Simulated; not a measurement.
## Amorphous C: valence band and core levels

How wide do site differences make the core lines of amorphous C?

Program: an electronic-structure code. Level of theory: DFT, PBEsol, plane-wave PAW, scalar-relativistic; PAW set soft_1. Results are calculated unless marked as measured.

**1. Set-up**

The cell holds 36 atoms: 36 C. Cell: a = 6.512 Å, b = 6.512 Å, c = 6.512 Å, α = 90.0°, β = 90.0°, γ = 90.0°. How the cell was made: glass; density 2.6 g/cm³; hottest run set to 3500 K; random start, relaxed, three short dynamics runs, relaxed.

**2. Relaxation**

Random starting positions are first pushed apart, with loose settings.

File input.yaml:

```yaml
crystal:
  lattice:
    - [6.5121219206, 0.0, 0.0]
    - [0.0, 6.5121219206, 0.0]
    - [0.0, 0.0, 6.5121219206]
  atoms:
    - { symbol: C, position: [0.2616121342, 0.2984911434, 0.8142257406] }
    - { symbol: C, position: [0.0919159421, 0.600100526, 0.7285605268] }
    - { symbol: C, position: [0.1879010734, 0.0551466273, 0.2749693679] }
    - { symbol: C, position: [0.6574330149, 0.5622656628, 0.1500622633] }
    - { symbol: C, position: [0.4326307908, 0.6692972986, 0.4227846733] }
    - { symbol: C, position: [0.6331843993, 0.9674359525, 0.6830648223] }
    - { symbol: C, position: [0.3916248331, 0.1872525697, 0.3459606656] }
    - { symbol: C, position: [0.3181466006, 0.9242168965, 0.4709098854] }
    - { symbol: C, position: [0.6937588422, 0.1072073085, 0.1045435584] }
    - { symbol: C, position: [0.2019074475, 0.8844496737, 0.6798114615] }
    - { symbol: C, position: [0.8492363236, 0.6444362692, 0.4065423977] }
    - { symbol: C, position: [0.5165781941, 0.5934435178, 0.8621179849] }
    - { symbol: C, position: [0.8293561258, 0.4980560549, 0.6925181318] }
    - { symbol: C, position: [0.3390253746, 0.5228285039, 0.216223391] }
    - { symbol: C, position: [0.4564306209, 0.8977341471, 0.8351832047] }
    - { symbol: C, position: [0.1717770151, 0.1812062262, 0.6038055173] }
    - { symbol: C, position: [0.1126328551, 0.0199107488, 0.8329969642] }
    - { symbol: C, position: [0.0994111179, 0.4505845356, 0.4884985731] }
    - { symbol: C, position: [0.5065514916, 0.9647618089, 0.2266260634] }
    - { symbol: C, position: [0.0128310935, 0.2966263297, 0.009805349] }
    - { symbol: C, position: [0.9818833432, 0.4458698794, 0.3183929991] }
    - { symbol: C, position: [0.6133276765, 0.2854326055, 0.9096330101] }
    - { symbol: C, position: [0.9618699582, 0.0594348654, 0.2090597192] }
    - { symbol: C, position: [0.5630231833, 0.7706602295, 0.0640242313] }
    - { symbol: C, position: [0.903327927, 0.8669729635, 0.7937554154] }
    - { symbol: C, position: [0.548691376, 0.2892779241, 0.1054804769] }
    - { symbol: C, position: [0.9439107664, 0.2446600957, 0.6407818595] }
    - { symbol: C, position: [0.3600975328, 0.6973233445, 0.0869161001] }
    - { symbol: C, position: [0.4699658802, 0.5884908037, 0.6264757359] }
    - { symbol: C, position: [0.6927954742, 0.891381373, 0.2412502099] }
    - { symbol: C, position: [0.4225408376, 0.2954200074, 0.6511033852] }
    - { symbol: C, position: [0.2834624647, 0.4874233951, 0.8915331539] }
    - { symbol: C, position: [0.9889826274, 0.9634961174, 0.9878528399] }
    - { symbol: C, position: [0.2455694152, 0.5988832018, 0.4358691437] }
    - { symbol: C, position: [0.3584517288, 0.0880217305, 0.1507389914] }
    - { symbol: C, position: [0.1815195187, 0.7381557834, 0.1802473626] }
kpoints:
  mp_grid: { grid: [1, 1, 1] }
scf:
  occupations: { method: fermi_dirac, width: 0.1 }
  n_extra_bands: 24
hamiltonian:
  xc: pbesol
  pseudopotentials: { kind: paw, paw: { folder: soft_1 }, xc_functional: pbe }
output:
  forces: true
basis:
  ecutwfc: 320
relax:
  f_tol: 0.2
  max_steps: 25
```

The run is started by

```
$ dft run input.yaml --threads 8 --pin off --max-ram 23552MiB --backend cpu --events-out ev --progress --plain --runs-dir out
```

Numbers of over 12 decimals in the logs are rounded to 6 here.

The program printed:

```text
Warning: basis.ecutwfc = 320 eV is below the records' recommended 420 eV, and the density's cutoff is lower with it unless basis.ecutrho_ratio is high enough to keep the records' density cutoff: compare with a run at a higher cutoff
scf.n_extra_bands = 24 over 72 filled bands (N_el = 144.0): the run solves 96 bands
Engine: dft, aarch64-unknown-linux-gnu
Pseudopotentials: kind: paw
Pseudopotential: C, paw, valence charge 4, recommended cutoff 420 eV (normal), soft_1/C.paw
Functional definition: PBEsol
  exchange = pbesol_x
  correlation = pbesol_c
Crystal: 36 atoms, lattice volume = 276.164 Å³
Basis set: ecut = 320 eV, 3695 PW (Γ), exchange–correlation on 80×80×80 points (8 copies of the dense FFT grid, shifted against one another)
Bands: 96, of which v1, the nominal top of the filled ones, is band 72 counted from 1 (71 counted from 0)
Symmetry: 1 space group operations
Space group: P1 (ITA 1), of the structure as read, at distance tolerance 6.5e-5 Å
k-points: 1
Non-local potential: C, projectors of the file, l = 0: 2, l = 1: 2, l = 2: 1
PAW form: soft (Blöchl's): semilocal exchange-correlation on the pseudo side does not see the compensation charge
PAW frozen core: C, regenerated for the run's functional, and the local potential with it (the file was generated under x = pbe(κ = 0.804, μ = 0.219515), c = pbe(β = 0.066725))
PAW one-centre angular grid: C, 110 points (default); XC on 64 Gauss nodes
Initial density: superposition of atomic densities (chi_scale 0.1, normalization cell)
Initial wavefunctions: pseudopotential atomic-orbital guess
Functional: x = pbesol(κ = 0.804, μ = 0.123457), c = pbesol(β = 0.046)
SCF iter   1: F=—  HF=-8776.117888 eV  |F-HF|=—  |Δ(HF+E_count)|=         —  Δρ=1.00e-1  dr2=2.78e1  ethr=3.10e-3  ⟨swp⟩=5.0  Hψ=387  notcnv=0
preconditioner: auto → Kerker (q_TF=auto, 2.448 Å⁻¹)  [metal: Δε(μ)=0.139 eV  Ē_g=10.942 eV  σ=0.100 eV  W_gap=0.33  n_scr=80 (ndim 8)  ℏωp=26.8 eV  f_vac=0.001  D(μ)=10.70/eV (n_scr^D=80)]
SCF iter   2: F=—  HF=-8771.513412 eV  |F-HF|=—  |Δ(HF+E_count)|=    4.60e0  Δρ=5.59e-2  dr2=9.19e0  ethr=3.10e-3  ⟨swp⟩=3.0  Hψ=204  notcnv=0  defer=3
SCF iter   3: F=—  HF=-8769.089315 eV  |F-HF|=—  |Δ(HF+E_count)|=    2.42e0  Δρ=6.78e-3  dr2=1.76e-1  ethr=3.10e-3  ⟨swp⟩=3.0  Hψ=188  notcnv=0  defer=3
SCF iter   4: F=—  HF=-8769.083486 eV  |F-HF|=—  |Δ(HF+E_count)|=   5.83e-3  Δρ=2.13e-3  dr2=2.53e-2  ethr=1.22e-4  ⟨swp⟩=2.0  Hψ=136  notcnv=0  defer=3
SCF iter   5: F=—  HF=-8769.085714 eV  |F-HF|=—  |Δ(HF+E_count)|=   2.23e-3  Δρ=8.27e-4  dr2=5.06e-3  ethr=1.76e-5  ⟨swp⟩=2.0  Hψ=143  notcnv=0  defer=3
SCF iter   6: F=—  HF=-8769.086808 eV  |F-HF|=—  |Δ(HF+E_count)|=   1.09e-3  Δρ=3.27e-4  dr2=6.80e-4  ethr=3.51e-6  ⟨swp⟩=3.0  Hψ=186  notcnv=0  defer=3
[...]
relax step   5: F+E_penalty+E_count = -8805.47627897 eV  Δ(F+E_penalty+E_count) = -6.101e0 eV  max|allowed force component| = 3.150e0 eV/Å  Δτ_max = 0.1953 Å  (8 SCF iters, dr2 threshold 1.00e-4 eV, accepted)
relax step  10: F+E_penalty+E_count = -8830.55857356 eV  Δ(F+E_penalty+E_count) = -4.570e0 eV  max|allowed force component| = 5.206e0 eV/Å  Δτ_max = 0.1954 Å  (9 SCF iters, dr2 threshold 1.00e-4 eV, accepted)
relax step  15: F+E_penalty+E_count = -8838.25620898 eV  Δ(F+E_penalty+E_count) = -2.567e-1 eV  max|allowed force component| = 8.837e-1 eV/Å  Δτ_max = 0.0718 Å  (7 SCF iters, dr2 threshold 1.00e-4 eV, accepted)
relax step  20: F+E_penalty+E_count = -8839.87474536 eV  Δ(F+E_penalty+E_count) = -5.759e-1 eV  max|allowed force component| = 3.193e0 eV/Å  Δτ_max = 0.1946 Å  (7 SCF iters, dr2 threshold 1.00e-4 eV, accepted)
relax step  25: F+E_penalty+E_count = -8842.26659979 eV  Δ(F+E_penalty+E_count) = -3.522e-1 eV  max|allowed force component| = 1.264e0 eV/Å  Δτ_max = 0.1841 Å  (9 SCF iters, accepted)
Step failed. What follows is not a result of the run: it is the report of the last solve that finished, which converged after 9 SCF iterations.
Free energy (F): -8842.266600 eV
Harris-Foulkes:  -8842.266600 eV  (|F-HF|=9.62e-10)
Internal energy: -8842.162335 eV  (E = F + TS)
E sigma→0 (E₀):  -8842.214467 eV
Entropy (-TS):   -0.104265 eV (-2.896 meV/atom)
Fermi energy:    8.996290 eV
--- Per-component energies (eV) ---
  E_band       = 16.118625
  E_kinetic    = 3106.519137
  E_local      = -4284.473976  (includes V_loc(G=0)·N_el)
  E_nonlocal   = 829.968313
  E_hartree    = 1345.090068
  E_xc         = -1666.457209
  E_vxc        = -2060.845370  (∫ρ·V_xc dr)
  E_paw        = -3445.208245  (= ΣΔE_a)
  E_vpaw       = -265.230835  (= ΣTr[D̂ρ^β])
  E_aug_tail   = 0.002300  (compensation charges beyond the density's cutoff)
  E_ewald      = -4728.362340
  E_core_change = 0.759618  (= ΣΔE_core)
  E_smearing   = -0.104265  (= −TS)
  E_closure    = 0.000000  (closes the sum)
  Σ components = -8842.266600   (vs F -8842.266600, Δ=0.00e0)
--- Forces (eV/Å), atoms counted from 1 ---
  atom   1  C      0.05979720     0.27011833    -0.25588551
  atom   2  C     -0.85212790     0.10028766     1.09424004
  atom   3  C     -0.30729177     0.31174427    -0.04203403
  atom   4  C     -0.29498173     0.20718787     0.16934233
  atom   5  C      0.92434697    -0.07222000    -0.67842259
  atom   6  C      0.11673036     0.05693246    -0.02985559
  atom   7  C     -0.16537281    -0.20507863    -0.28429094
  atom   8  C      0.09406965     0.33777208     0.26264590
[...]
atom  33  C     -0.12906871    -0.38903134     0.07909151
  atom  34  C      0.00149832    -0.07777555     0.24721891
  atom  35  C      0.43843083     0.84343003    -0.21483328
  atom  36  C     -0.29013490     0.42781975    -0.12132904
  max |Σ_I F_I| component: 6.09e-5 eV/Å
End of that report.
Error: geometry relaxation did not converge after 25 steps: max|allowed force component| = 1.26e0 eV/Å (threshold 2.0e-1). Raise `relax.max_steps` over both its present limit and 25, loosen `relax.f_tol`, or start from a geometry closer to equilibrium. Where this run's directory can be resumed (`checkpoint.write`), a resume goes on for up to `relax.max_steps` more
```

Wall time 11 s (8 threads of Arm Neoverse V2, shared host); peak memory 0.33 GiB.

The run stopped before the relaxation met all its tests.

The program's message: “Error: geometry relaxation did not converge after 25 steps: max|allowed force component| = 1.26e0 eV/Å (threshold 2.0e-1). Raise `relax.max_steps` over both its present limit and 25, loosen `relax.f_t …”

(Part 1 of 7 ends here.)

[Logs are printed without paths, hosts, clocks, repeated set-up lines and the standing remarks that a program may print on its own settings, such as how far it seeks lower states.]

[Hosts, paths, dates, database ids (printed as entryN), source tags and the programs' standing remarks are cut or masked in the printed files.]

[Maps of the electrostatic potential energy from the program leave out the sawtooth potential of an applied field or a dipole correction, so their vacuum need not be flat; work functions include it.]
